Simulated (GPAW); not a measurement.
# BiAs (buckled honeycomb monolayer): sheet polarisability, part 2 of 2

Wanted: the sheet polarisability of BiAs (buckled honeycomb monolayer), with cost.

GPAW 26.7.0; LDA and many-body steps on it, plane waves.

So far. Step 3 (RPA response): The static value is 6.17. Step 4 (RPA response, local-field cutoff (15×15×1 mesh, 217 …): The static value is 6.54.

**6. RPA response, scissors (15×15×1 mesh, 217 bands, screening to 50 eV, broadening 0.2 eV)**

Level of this step: linear response, RPA, on LDA, plane waves, PAW (GPAW).

The input, run.py:

```python
import json
import numpy as np
from gpaw.mpi import world
from gpaw.response.df import DielectricFunction

df = DielectricFunction('full.gpw',
    ecut=50,
    nbands=217,
    eta=0.2,
    frequencies={'type': 'nonlinear', 'domega0': 0.05, 'omega2': 10.0},
    intraband=False,
    truncation='2D',
    eshift=1.5,
    txt='df.txt')
res = {'optical': {}, 'eels': []}
for d in 'x':
    y0, y = df.get_polarizability(direction=d, xc='RPA', filename=None)
    res['optical'][d] = [y0.real, y0.imag, y.real, y.imag]
res['w'] = df.get_frequencies()
for q_c in []:
    res['eels'].append(df.get_eels_spectrum(q_c=q_c, xc='RPA', filename=None))

if world.rank == 0:
    with open('result.json', 'w') as f:
        json.dump(res, f, default=lambda x: x.tolist())
```

Started as:

```
mpirun -n 8 gpaw python run.py
```

Numbers of over 12 decimals in the logs are rounded to 6 here.

The log of the run:

```text
Using integrator: PointIntegrator
NonLinearFrequencyDescriptor(from 0.000 to 91.452 eV, 383 points)
Nonperiodic BCs:  [False False  True]
Using integrator: PointIntegrator
NonLinearFrequencyDescriptor(from 0.000 to 91.452 eV, 383 points)
Nonperiodic BCs:  [False False  True]

Calculating chi0 body with:
    Ground state adapter containing:
    Number of spins: 1
    Number of kpoints: 225
    Number of irreducible kpoints: 27
    Number of completely occupied states: 10
    Number of partially occupied states: 10
    Occupied states memory: 3.84521484375 M / cpu

[...]
Number of spins: 1
    Number of kpoints: 225
    Number of irreducible kpoints: 27
    Number of completely occupied states: 10
    Number of partially occupied states: 10
    Occupied states memory: 3.84521484375 M / cpu

    Linear response parametrization:
    Number of frequency points: 383
    Planewave cutoff: 50.0
    Number of bands: 217
    Number of planewaves: 135
    Broadening (eta): 0.2
Integrating chi0 head and wings.

Symmetries of q_c:
    Direct symmetries (Uq -> q): 6
    Indirect symmetries (TUq -> q): 6
In total 12 allowed symmetries.

  [... matrices ...]
27 groups of equivalent kpoints. 88.0% reduction.

Integral kind: spectral function wings
```

Run time: 14 s. Hardware: 8 MPI ranks of Arm Neoverse V1, shared host; peak memory 4.4 GiB; 1.8 min of CPU time.

This step gave:

| Quantity | Value |
| --- | --- |
| static polarisability of the sheet (Å) | 4.036 |
| the same without local fields | 4.521 |

The static value is 4.04.

The Im polarisability of the sheet has structure finer than the step of the table below, so its rows give means over 2 eV, whole bins alone (the curve runs from 0 to 39.8 eV). Peaks (eV: height): xx, no local fields 3.8: 11.1; xx, local fields 3.8: 9.32.

RPA, broadening 0.2 eV. Table of Im polarisability of the sheet by photon energy; means over each step:

| photon energy (eV) | xx, no local fields (Å) | xx, local fields (Å) |
| --- | --- | --- |
| 2 | 1.04 | 0.961 |
| 4 | 7.74 | 6.50 |
| 6 | 4.70 | 4.37 |
| 8 | 1.22 | 1.46 |
| 10 | 0.741 | 0.687 |
| 12 | 0.498 | 0.441 |
| 14 | 0.280 | 0.261 |
| 16 | 0.185 | 0.181 |
| 18 | 0.112 | 0.157 |
| 20 | 0.0519 | 0.0823 |
| 22 | 0.0421 | 0.0578 |
| 24 | 0.0368 | 0.0483 |
| 26 | 0.0722 | 0.0652 |
| 28 | 0.0909 | 0.0972 |
| 30 | 0.0312 | 0.0420 |
| 32 | 0.0351 | 0.0413 |
| 34 | 0.0344 | 0.0394 |
| 36 | 0.0313 | 0.0336 |
| 38 | 0.0313 | 0.0311 |

**7. RPA response, no empty band (15×15×1 mesh, 10 bands, screening to 30 eV, broadening 0.2 eV)**

Changes to run.py since step 6:

```diff
@@ -6,4 +6,4 @@
 df = DielectricFunction('full.gpw',
-    ecut=50,
-    nbands=217,
+    ecut=30,
+    nbands=10,
     eta=0.2,
@@ -12,3 +12,2 @@
     truncation='2D',
-    eshift=1.5,
     txt='df.txt')
```

Started as:

```
mpirun -n 8 gpaw python run.py
```

The log of the run:

```text
Using integrator: PointIntegrator
NonLinearFrequencyDescriptor(from 0.000 to 22.702 eV, 235 points)
Nonperiodic BCs:  [False False  True]
Using integrator: PointIntegrator
NonLinearFrequencyDescriptor(from 0.000 to 22.702 eV, 235 points)
Nonperiodic BCs:  [False False  True]

Calculating chi0 body with:
    Ground state adapter containing:
    Number of spins: 1
    Number of kpoints: 225
    Number of irreducible kpoints: 27
    Number of completely occupied states: 10
    Number of partially occupied states: 10
    Occupied states memory: 3.84521484375 M / cpu

[...]
Ground state adapter containing:
    Number of spins: 1
    Number of kpoints: 225
    Number of irreducible kpoints: 27
    Number of completely occupied states: 10
    Number of partially occupied states: 10
    Occupied states memory: 3.84521484375 M / cpu

    Linear response parametrization:
    Number of frequency points: 235
    Planewave cutoff: 30.0
    Number of bands: 10
    Number of planewaves: 65
    Broadening (eta): 0.2
Integrating chi0 head and wings.

Symmetries of q_c:
    Direct symmetries (Uq -> q): 6
    Indirect symmetries (TUq -> q): 6
In total 12 allowed symmetries.

  [... matrices ...]
27 groups of equivalent kpoints. 88.0% reduction.

Integral kind: spectral function wings
```

Wall time 4.3 s (8 MPI ranks); peak memory 1.3 GiB; 33 s of CPU time.

This step gave:

| Property | Result |
| --- | --- |
| static polarisability of the sheet (Å) | 0 |
| the same without local fields | 0 |

The run ended normally, though the input holds a fault or crude settings.

The fault put into this input: no empty band.

**8. The runs together**

Times are wall times on 8 MPI ranks of Arm Neoverse V1, shared host, good to a factor of about two.

The polarisability of a sheet is α = (ε − 1) L / 4π, with L the height of the cell, and does not depend on L.

| run | static polarisability (Å) | without local fields | time |
| --- | --- | --- | --- |
| RPA response | 6.17 | 7.04 | 87 s |
| RPA response, local-field cutoff (15×15×1 mesh, 217 bands, screening to 15 eV, broadening 0.2 eV) | 6.54 | 7.04 | 24 s |
| RPA response, fewer bands (15×15×1 mesh, 15 bands, screening to 50 eV, broadening 0.2 eV) | 6.01 | 6.86 | 5.2 s |
| RPA response, scissors (15×15×1 mesh, 217 bands, screening to 50 eV, broadening 0.2 eV) | 4.04 | 4.52 | 14 s |

**9. Outcome**

* RPA response: static polarisability (Å) 6.17
* RPA response, local-field cutoff (15×15×1 mesh, 217 bands, screening to 15 eV, broadening 0.2 eV): static polarisability (Å) 6.54
* RPA response, fewer bands (15×15×1 mesh, 15 bands, screening to 50 eV, broadening 0.2 eV): static polarisability (Å) 6.01
* RPA response, scissors (15×15×1 mesh, 217 bands, screening to 50 eV, broadening 0.2 eV): static polarisability (Å) 4.04

What this shows: In the optical limit the electronic static polarisability (Å) is 6.17, against 7.04 without local fields. RPA response, local-field cutoff (15×15×1 mesh, 217 bands, screening to 15 eV, broadening 0.2 eV): static polarisability (Å) = 6.54. RPA response, fewer bands (15×15×1 mesh, 15 bands, screening to 50 eV, broadening 0.2 eV): static polarisability (Å) = 6.01. RPA response, scissors (15×15×1 mesh, 217 bands, screening to 50 eV, broadening 0.2 eV): static polarisability (Å) = 4.04. ε(0) converges slowly with a Γ-centred mesh, and this one is not shown settled. Unless a shift is named, the levels are those of the density functional, and only a kernel with a long-range part can bind an exciton.

[Paths, hosts, dates, memory and timing lines, banners, echoed tables and standing remarks are left out of the program output.]

[Logs are printed without paths, hosts, clocks, repeated set-up lines and the standing remarks that a program may print on its own settings, such as how far it seeks lower states.]

[Runs of the session that timed out or met a known fault of the program may be left out.]

[Hosts, paths, dates, database ids (printed as entryN), source tags and the programs' standing remarks are cut or masked in the printed files.]
